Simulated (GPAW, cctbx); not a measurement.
# How far are the atoms of AlRu from free atoms?

Aim: compute the bonding part of the density of AlRu, find which reflections carry it, and see how it biases an ordinary refinement.

The structure was built from the caesium chloride structure type, with a starting volume within about 10 % of a database entry's, and then relaxed; it need not be the stable form. All numbers below are calculated.

## 1. Relax the structure

The density hangs on the geometry, so cell and atoms are relaxed first, with the symmetry held. The cutoff is set higher than for the density because stress converges slowly with plane waves.

Settings: GPAW 26.7.0, PBE, 570 eV, 6×6×6 k-points, Fermi–Dirac width 0.1 eV, BFGS to 0.03 eV/Å.

```text
cell
1.0
     3.021513548    0.000000000    0.000000000
     0.000000000    3.021513548    0.000000000
     0.000000000    0.000000000    3.021513548
Al Ru
1 1
Direct
0.000000000 0.000000000 0.000000000
0.500000000 0.500000000 0.500000000
```

```console
$ OMP_NUM_THREADS=1 mpirun -n 4 gpaw python run.py > gpaw.log
```

```text
BFGS:    0      -14.470249        0.245669
BFGS:    1      -14.472192        0.159264
BFGS:    2      -14.473292        0.007717
cell  3.0065 3.0065 3.0065  90.00 90.00 90.00
volume 27.175 A^3, largest force 0.000 eV/A, largest stress 0.09 GPa
```

After 2 steps the volume has changed by -1.5 % and the energy by -0.003 eV; the largest stress left is 0.09 GPa. It took 9.2 s on 4 cores of Arm Neoverse V1 (shared host), peak memory 0.64 GiB.

Relaxed structure: Pm-3m (no. 221), a = 3.0065 Å, b = 3.0065 Å, c = 3.0065 Å, α = 90.00°, β = 90.00°, γ = 90.00°.

```csv
atom,mult.,x,y,z
Ru1,1,1/2,1/2,1/2
Al1,1,0,0,0
```

## 2. Density and charge transfer

X-rays see the whole electron density, so the PAW density is rebuilt with its core regions. Subtracting spherical free atoms from the same code cancels the cores and leaves the deformation density Δρ, the part due to bonding.

Settings: PBE, 450 eV, 8×8×8 k-points, Fermi–Dirac width 0.1 eV; primitive cell of 2 atoms.

```console
$ OMP_NUM_THREADS=1 mpirun -n 4 gpaw python run.py > gpaw.log
```

```text
|iter:   1|       0s |  -15.220044 | +0.41 |       |
|iter:   2|       0s |  -14.936762 | -1.97 | -1.02 |
|iter:   3|       1s |  -14.384740 | -1.31 | -1.09 |
...
|iter:   6|       1s |  -14.375486c| -4.78 | -2.80 |
|iter:   7|       1s |  -14.375509c| -5.45 | -3.24 |
|iter:   8|       2s |  -14.375508c| -7.70c| -4.20c|
```

```text
grid (30, 30, 30)  electrons 57.000  moved by bonding 0.460 e
deformation density beyond 0.5 A of the nuclei: max 0.090, min -0.446 e/A^3
atom        x       y       z   Voronoi charge  moment
Ru1    0.5000  0.5000  0.5000      0.011       0.00
Al2    0.0000  0.0000  0.0000     -0.011       0.00
mean inner potential of superposed free atoms 26.916 V
total magnetic moment 0.000 muB
```

Deformation density in a plane through the shortest contact of the Ru atom at the origin, in 0.01 e/Å³ (clipped at ±99); x from -1.6 to 4.2 Å, y from 2.4 down to -2.4 Å:

```text
  .   6   4   4  -2  -5   .   .  -5   0   4   5   .   .   .   5
-27 -22  -1   3   0  -5  -5  -5  -5   1   3  -1  -2   2 -39  -7
 -5  -6   2   4   3   0  -3  -4  -2   1   3   2   3   1  -8  -2
  3   3   4   2   3   4   3   2   1   1   1   2   4   3   3   4
  3   4  -1 -10  -3   4   1   3   2  -1  -4  -4  -2   1   4   2
  1   3  -3 -32   .  -1  -1   3   2  -4  -6   .  -6  -2   3   1
  0   4   5   .   .   .   6   4   2  -5   .   .   .  -3   3   3
  0   3   0  -3   . -40  -6   3   2  -4  -5   .  -6  -3   3   2
  1   3   2   3   1 -11  -3   3   3   1  -3  -4  -4   0   2   3
  1   2   3   4   3   2   4   4   3   4   3   2   1   1   1   2
 -1  -3  -3  -1   2   4   3  -4  -8   3   2   3   3   1  -2  -4
 -4  -6  -4  -6  -2   3   1 -13 -39   8  -2   0   3  -1  -6  -5
 -5   .   .   .  -3   3   3   5   .   .   6   3   4  -2  -5   .
```

Atoms in or within 0.15 Å of the plane: Ru (0.0, 0.0), Al (2.6, 0.0) Å. Dots mark points within about 0.45 Å of a nucleus; large values next to them are atomic features.

Hardly any net charge crosses the Voronoi midplanes, which need not mean no transfer: free-atom tails already reach into the neighbours' cells. Along the shortest contact from the Ru atom at the map's origin, Ru–Al at 2.60 Å, Δρ is +0.04 e/Å³ at the midpoint; the highest value on the line, +0.09, lies at the edge of the range, 0.5 Å from Ru, and is an atomic rather than a bond feature: little piles up between the atoms, as is usual in a metallic crystal, which this run finds. At the midpoints of other shortest contacts it is +0.04 (Ru–Ru, 3.01 Å) and +0.01 (Al–Al, 3.01 Å) e/Å³. Point values carry grid noise of about 0.01 e/Å³. The run needed 8 iterations, 5.7 s.

## 3. Structure factors

The Fourier components of Δρ, added to those of the free atoms, give the static X-ray structure factors; the Mott–Bethe relation turns them into the Fourier components V of the potential that fast electrons feel.

```text
static structure factors of the conventional cell: F in electrons, V (Mott-Bethe) in volts
   h  k  l      d  |F| table  |F| free   |F| DFT   change   |V| free  |V| DFT  change %
   0  1  0  3.0065    27.281    27.209    27.154   -0.055     5.779    5.863      1.4
   0  1  1  2.1259    41.796    41.756    41.508   -0.248    11.620   11.809      1.6
   1  1  1  1.7358    22.430    22.441    22.390   -0.051     4.350    4.376      0.6
   0  2  0  1.5032    35.907    35.903    35.792   -0.111     8.041    8.083      0.5
   0  2  1  1.3445    19.717    19.775    19.746   -0.029     3.423    3.431      0.3
   1  2  1  1.2274    32.175    32.196    32.271    0.075     6.302    6.283     -0.3
   0  2  2  1.0630    29.503    29.528    29.610    0.082     5.235    5.220     -0.3
   1  2  2  1.0022    17.015    17.071    17.116    0.045     2.359    2.352     -0.3
   0  3  0  1.0022    17.015    17.071    16.965   -0.106     2.359    2.377      0.8
   0  3  1  0.9507    27.468    27.480    27.453   -0.026     4.500    4.505      0.1
   1  3  1  0.9065    16.273    16.303    16.280   -0.023     2.037    2.040      0.2
```

The largest X-ray change is -0.25 e on 011, 0.6 % of |F|. For electrons V goes as (Z − F)/g², so a change of F counts against Z − F, which is small at low angle and wherever the atoms' terms cancel: |V| of 011 moves by +1.6 % (11.62 to 11.81 V) against -0.6 % in |F|. The last three rows still change by up to 0.11 e, so the effect has not died out in this range. The tabulated Hartree–Fock atoms differ from the free DFT atoms by up to 0.07 e, so the choice of reference atom matters too.

## 4. Which functional?

The same geometry is run with other functionals, to see whether the bonding signal is larger than the spread between approximations. Free atoms are LDA for LDA and PBE otherwise; meta-GGAs and hybrids keep PBE cores. Any other changed setting is in the row's label.

| run | ΔF 011 (e) | ΔF 020 (e) | ΔF 030 (e) | q(Al) (e) | moved (e) | time |
| --- | --- | --- | --- | --- | --- | --- |
| PBE | -0.248 | -0.111 | -0.106 | -0.011 | 0.460 | 5.7 s |
| LDA | -0.244 | -0.117 | -0.102 | +0.001 | 0.449 | 6.1 s |
| revPBE | -0.248 | -0.107 | -0.112 | -0.006 | 0.465 | 5.6 s |
| r2SCAN | -0.260 | -0.123 | -0.128 | +0.002 | 0.489 | 9.2 s |
| PBE 300 eV | -0.254 | -0.111 | -0.097 | -0.013 | 0.479 | 5.4 s |
| PBE 650 eV | -0.248 | -0.111 | -0.106 | -0.011 | 0.455 | 7.9 s |
| PBE 3×3×3 | -0.266 | -0.048 | -0.027 | -0.010 | 0.439 | 4.6 s |
| PBE width 1.2 (unsound) | -0.239 | -0.064 | -0.040 | -0.042 | 0.412 | 5.9 s |

At the base's settings ΔF(011) spans -0.260 to -0.244 e, a spread of 6 % of the PBE value; over the three listed reflections the spread is at most 25 %, so sign and size hold across the functionals. The run marked unsound (smearing far too wide) misses ΔF(011) by 0.009 e. Times are from shared hosts.

## 5. Refining ordinary atoms against data with bonding

Routine crystallography fits spherical atoms. To see the bias, intensities are simulated from tabulated atoms plus the DFT change ΔF, so that bonding alone can misfit (1790 reflections of the full sphere, merged to the counts below, to 0.4 Å, 1.5 % proportional noise plus counting noise, assumed isotropic U as listed, Δρ smeared by the mean U) and refined with cctbx over different ranges.

| range | data | R1 | GooF | U Ru1 (true 0.0077) | U Al1 (true 0.0116) | largest shift (Å) | Δρ max, min (e/Å³) |
| --- | --- | --- | --- | --- | --- | --- | --- |
| all data | 69 | 0.0029 | 1.19 | 0.0077 | 0.0116 | 0.0000 | 0.13, -0.35 |
| low resolution, d > 0.84 | 12 | 0.0026 | 1.16 | 0.0073 | 0.0116 | 0.0000 | 0.09, -0.08 |
| high order, d < 0.75 | 54 | 0.0021 | 1.02 | 0.0077 | 0.0115 | 0.0000 | 0.18, -0.15 |
| occupancies free, d > 0.7 | 19 | 0.0032 | 1.64 | 0.0076 | 0.0116 | 0.0000 | 0.09, -0.22 |

With all data GooF is 1.19, so at this noise the bonding hardly shows; the top residual peak, near noise level, lies 1.25 Å from Ru and 1.35 Å from Al, between them. U of Ru1 is off by -5 % at low resolution and by +0 % from high-order data, where mostly the cores scatter (GooF 1.02). Symmetry fixes every coordinate, so the shifts are zero by construction. With Ru1 held at 1 and the scale free, the other occupancies refine to Al1 0.999(0.008), within three s.u. of full.

## 6. Answer

Bonding moves 0.46 e in the primitive cell of AlRu and changes the structure factors of the conventional cell in the table above by at most 0.25 e (011, 0.6 %), and among reflections above 2 % of the strongest by up to 0.6 % (030). The shortest bond, Ru–Al, has Δρ = +0.04 e/Å³ at its midpoint, with no localised bond charge. At the base's settings ΔF(011) spans -0.260 to -0.244 e, a spread of 6 % of the PBE value; over the three listed reflections the spread is at most 25 %, so sign and size hold across the functionals. With all data GooF is 1.19, so at this noise the bonding hardly shows. Limits: static density, frozen cores, no spin–orbit coupling.

[Outputs are excerpts: Python notices, other lines and further rows are left out; steps that failed or that the build refused (PBEsol, TPSS) are not shown.]

[Logs are printed without paths, hosts, clocks, repeated set-up lines and the standing remarks that a program may print on its own settings, such as how far it seeks lower states.]
